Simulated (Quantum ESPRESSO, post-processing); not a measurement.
# NaCl, rock salt type, strained in the (001) plane: a series in biaxial strain in the plane, part 2 of 2

What law, if any, do the results for NaCl, rock salt type, strained in the (001) plane follow against biaxial strain in the plane?

Quantum ESPRESSO 7.5; plane-wave DFT, PBE, GBRV ultrasoft pseudopotentials.

So far. Step 9 (Variable-cell relaxation, 3 %):  The last row is no step: it is a fresh SCF in the final cell with a new plane-wave basis, +0 meV from the row before.

## 12. Relaxing cell and ions, 4 %

m8.relax.in reads:

```
&control
  prefix = 'm8.relax'
  outdir = './out'
  pseudo_dir = './pseudo'
  nstep = 40
  forc_conv_thr = 0.001
  calculation = 'vc-relax'
/
&system
  ibrav = 0
  nat = 4
  ntyp = 2
  ecutwfc = 50
  ecutrho = 250
  occupations = 'fixed'
/
&electrons
  conv_thr = 1e-10
  mixing_beta = 0.6
  electron_maxstep = 120
/
&ions
/
&cell
  cell_dofree = 'z'
  press_conv_thr = 0.3
/
ATOMIC_SPECIES
  Na  22.9898  na_pbe_v1.5.uspp.F.UPF
  Cl  35.4500  cl_pbe_v1.4.uspp.F.UPF
CELL_PARAMETERS angstrom
  4.19188575936000 0.00000000000000 0.00000000000000
  0.00000000000000 4.19188575936000 0.00000000000000
  0.00000000000000 0.00000000000000 5.70021677800000
ATOMIC_POSITIONS crystal
  Na  0.000000000000 0.000000000000 0.000000000000
  Cl  0.500000000000 0.500000000000 0.000000000000
  Na  0.500000000000 0.500000000000 0.500000000000
  Cl  0.000000000000 0.000000000000 0.500000000000
K_POINTS automatic
  6 6 6 0 0 0
```

The run is started by

```bash
$ OMP_NUM_THREADS=1 mpirun -n 4 pw.x -nk 4 -in m8.relax.in > m8.relax.out
```

It took 79 s on 4 MPI ranks of Intel Xeon Platinum 8375C at 2.90GHz (Ice Lake), shared host; peak memory 0.49 GiB; 5.2 min of CPU time.

The steps of the relaxation:

```csv
step,energy less that of the first step (eV),largest force (eV/Å),volume (Å³)
1,0.0000,0.0000,100.16
2,-0.0007,0.0000,100.02
3,-0.0015,0.0000,99.86
4,-0.0025,0.0000,99.62
5,-0.0037,0.0000,99.26
6,-0.0047,0.0000,98.72
7,-0.0049,0.0000,98.37
8,-0.0046,0.0000,98.37
```

```csv
"conventional cell, symmetrised",before,after,change
a (Å),4.192,4.192,-0.0 %
b (Å),4.192,4.192,-0.0 %
c (Å),5.700,5.598,-1.8 %
volume (Å³/atom),25.04,24.59,-1.8 %
```

Final coordinates:

```xyz
4
Lattice="4.1919 0.0000 0.0000 0.0000 4.1919 0.0000 0.0000 0.0000 5.5983" Properties=species:S:1:pos:R:3 pbc="T T T"
Na    0.0000    0.0000    0.0000
Cl    2.0959    2.0959    0.0000
Na    2.0959    2.0959    2.7992
Cl    0.0000    0.0000    2.7992
```

 The last row is no step: it is a fresh SCF in the final cell with a new plane-wave basis, +0 meV from the row before.

Read from the output:

- free energy: -3507.6163 eV
- valence top, on the run's zero: 0.363 eV

## 13. Self-consistent run, 4 %

m8.scf.in reads:

```
&control
  prefix = 'm8.scf'
  outdir = './out'
  pseudo_dir = './pseudo'
  calculation = 'scf'
  tprnfor = .true.
/
&system
  ibrav = 0
  nat = 4
  ntyp = 2
  ecutwfc = 40
  ecutrho = 200
  occupations = 'fixed'
  nbnd = 20
/
&electrons
  conv_thr = 1e-09
  mixing_beta = 0.6
  electron_maxstep = 120
/
ATOMIC_SPECIES
  Na  22.9898  na_pbe_v1.5.uspp.F.UPF
  Cl  35.4500  cl_pbe_v1.4.uspp.F.UPF
CELL_PARAMETERS angstrom
  4.19188575900000 0.00000000000000 0.00000000000000
  0.00000000000000 4.19188575900000 0.00000000000000
  0.00000000000000 0.00000000000000 5.59834984000000
ATOMIC_POSITIONS crystal
  Na  0.000000000000 0.000000000000 0.000000000000
  Cl  0.500000000000 0.500000000000 0.000000000000
  Na  0.500000000000 0.500000000000 0.500000000000
  Cl  0.000000000000 0.000000000000 0.500000000000
K_POINTS automatic
  6 6 6 0 0 0
```

The run is started by

```bash
$ OMP_NUM_THREADS=1 mpirun -n 4 pw.x -nk 4 -in m8.scf.in > m8.scf.out
```

The job ended after 7.4 s (4 MPI ranks; peak memory 0.39 GiB).

Read from the output:

- free energy: -3507.6100 eV
- valence top, on the run's zero: 0.3631 eV
- conduction bottom, on the run's zero: 5.122 eV
- gap by band count: 4.758 eV

## 14. Complex band structure, 4 %

m8.cbs.in reads:

```
&inputcond
  outdir = './out'
  prefixl = 'm8.scf'
  band_file = 'm8.cbs'
  ikind = 0
  ewind = 4.0
  epsproj = 1e-05
  nz1 = 7
  energy0 = 7.5
  denergy = -0.15
/
3
  0.00000000 0.00000000 1.00000000
  0.50000000 0.00000000 1.00000000
  0.50000000 0.50000000 1.00000000
58
```

The run is started by

```bash
$ OMP_NUM_THREADS=1 mpirun -n 4 pwcond.x -in m8.cbs.in > m8.cbs.out
```

The job ended after 2.1 min (4 MPI ranks; peak memory 0.29 GiB).

K across = (0, 0) in the cell's reciprocal vectors; values within 0.0025 1/Å of each other count once, columns are sorted by size at each energy, a dash where no further value was kept. The Im kz of the slowest decaying states by energy, zero at the highest filled level of the SCF mesh:

```csv
energy (eV),decay 1 (Å⁻¹),decay 2 (Å⁻¹),decay 3 (Å⁻¹)
-1.05,0.616,0.686,1.56
-0.75,0.376,0.715,1.54
-0.60,0.073,0.726,1.52
-0.30,0.74,1.50,1.63
-0.15,0.745,1.48,1.62
0.00,0.025,0.108,0.749
0.15,0.19,0.322,0.752
0.30,0.24,0.435,0.754
0.60,0.303,0.571,0.756
0.75,0.324,0.618,0.756
1.05,0.356,0.688,0.754
1.20,0.367,0.715,0.753
1.50,0.383,0.748,0.759
1.65,0.388,0.745,0.777
1.95,0.393,0.738,0.807
2.25,0.392,0.729,0.829
2.40,0.389,0.724,0.839
2.70,0.38,0.714,0.854
2.85,0.374,0.708,0.86
3.15,0.357,0.694,0.87
3.30,0.346,0.687,0.874
3.60,0.319,0.672,0.879
3.75,0.302,0.663,0.881
4.05,0.262,0.645,0.883
4.20,0.236,0.636,0.883
4.50,0.165,0.615,0.882
4.80,0.592,0.879,0.934
4.95,0.579,0.876,0.912
5.25,0.552,0.866,0.871
5.40,0.538,0.842,0.867
5.70,0.505,0.792,0.859
5.85,0.488,0.765,0.854
6.15,0.448,0.71,0.844
6.30,0.425,0.68,0.838
6.60,0.37,0.616,0.824
6.75,0.336,0.582,0.817
7.05,0.238,0.505,0.801
7.20,0.141,0.462,0.792
7.50,0.137,0.36,0.773
```

## 15. The series side by side

The series in one table, energies over the lowest:

```csv
biaxial strain in the plane,energy (eV),gap on the mesh (eV),peak of the slowest decay at Γ (1/Å),energy of that peak over the valence top (eV),"peak of the slowest decay at (1/2, 0) (1/Å)","peak of the slowest decay at (1/2, 1/2) (1/Å)"
-4 %,0.0613,5.198,-,-,-,-
-3 %,0.0333,5.139,0.386,2.25,0.628,-
-2 %,0.0145,5.084,0.387,2.25,0.637,0.627
-1 %,0.0037,5.032,0.388,2.25,0.646,0.622
0 %,0.0000,4.985,0.389,2.25,0.656,0.617
1 %,0.0025,4.925,0.39,2.1,0.666,0.613
2 %,0.0104,4.868,0.391,2.1,0.676,0.609
3 %,0.0231,4.812,0.392,2.1,0.686,0.605
4 %,0.0397,4.758,0.393,1.95,0.697,0.601
```

## 16. By hand

Within ±2 % E = 31.1 eV × ε². With E = V M ε² for equal strain along both axes, M = 31.1/92.61 Å³ × 160.2 = 54 GPa.

## 17. Results

* gap on the mesh, at -4 % and at 4 %: 5.20, 4.76 eV
* peak of the slowest decay at Γ, at -3 % and at 4 %: 0.39, 0.39 1/Å
* energy of that peak over the valence top, at -3 % and at 4 %: 2.25, 1.95 eV
* peak of the slowest decay at (1/2, 0), at -3 % and at 4 %: 0.63, 0.70 1/Å
* biaxial modulus, with c free: 54 GPa

**Reading.** The series holds 9 members (PBE, GBRV ultrasoft). From -4 % to 4 % the gap on the mesh falls from 5.20 to 4.76 eV. From -3 % to 4 % the peak of the slowest decay at Γ rises from 0.39 to 0.39 1/Å. From -3 % to 4 % the energy of that peak over the valence top falls from 2.25 to 1.95 eV. From -3 % to 4 % the peak of the slowest decay at (1/2, 0) rises from 0.63 to 0.70 1/Å. Atoms keep their symmetric sites, so polar or tilted distortions are left out; semilocal gaps and decay constants are too small; no spin-orbit coupling; three points across.

[Logs are printed without paths, hosts, clocks, repeated set-up lines and the standing remarks that a program may print on its own settings, such as how far it seeks lower states.]

[Hosts, paths, dates, database ids (printed as entryN), source tags and the programs' standing remarks are cut or masked in the printed files.]

[Maps of the electrostatic potential energy from the unnamed code leave out the sawtooth potential of an applied field or a dipole correction, so their vacuum need not be flat; planar profiles and work functions include it.]
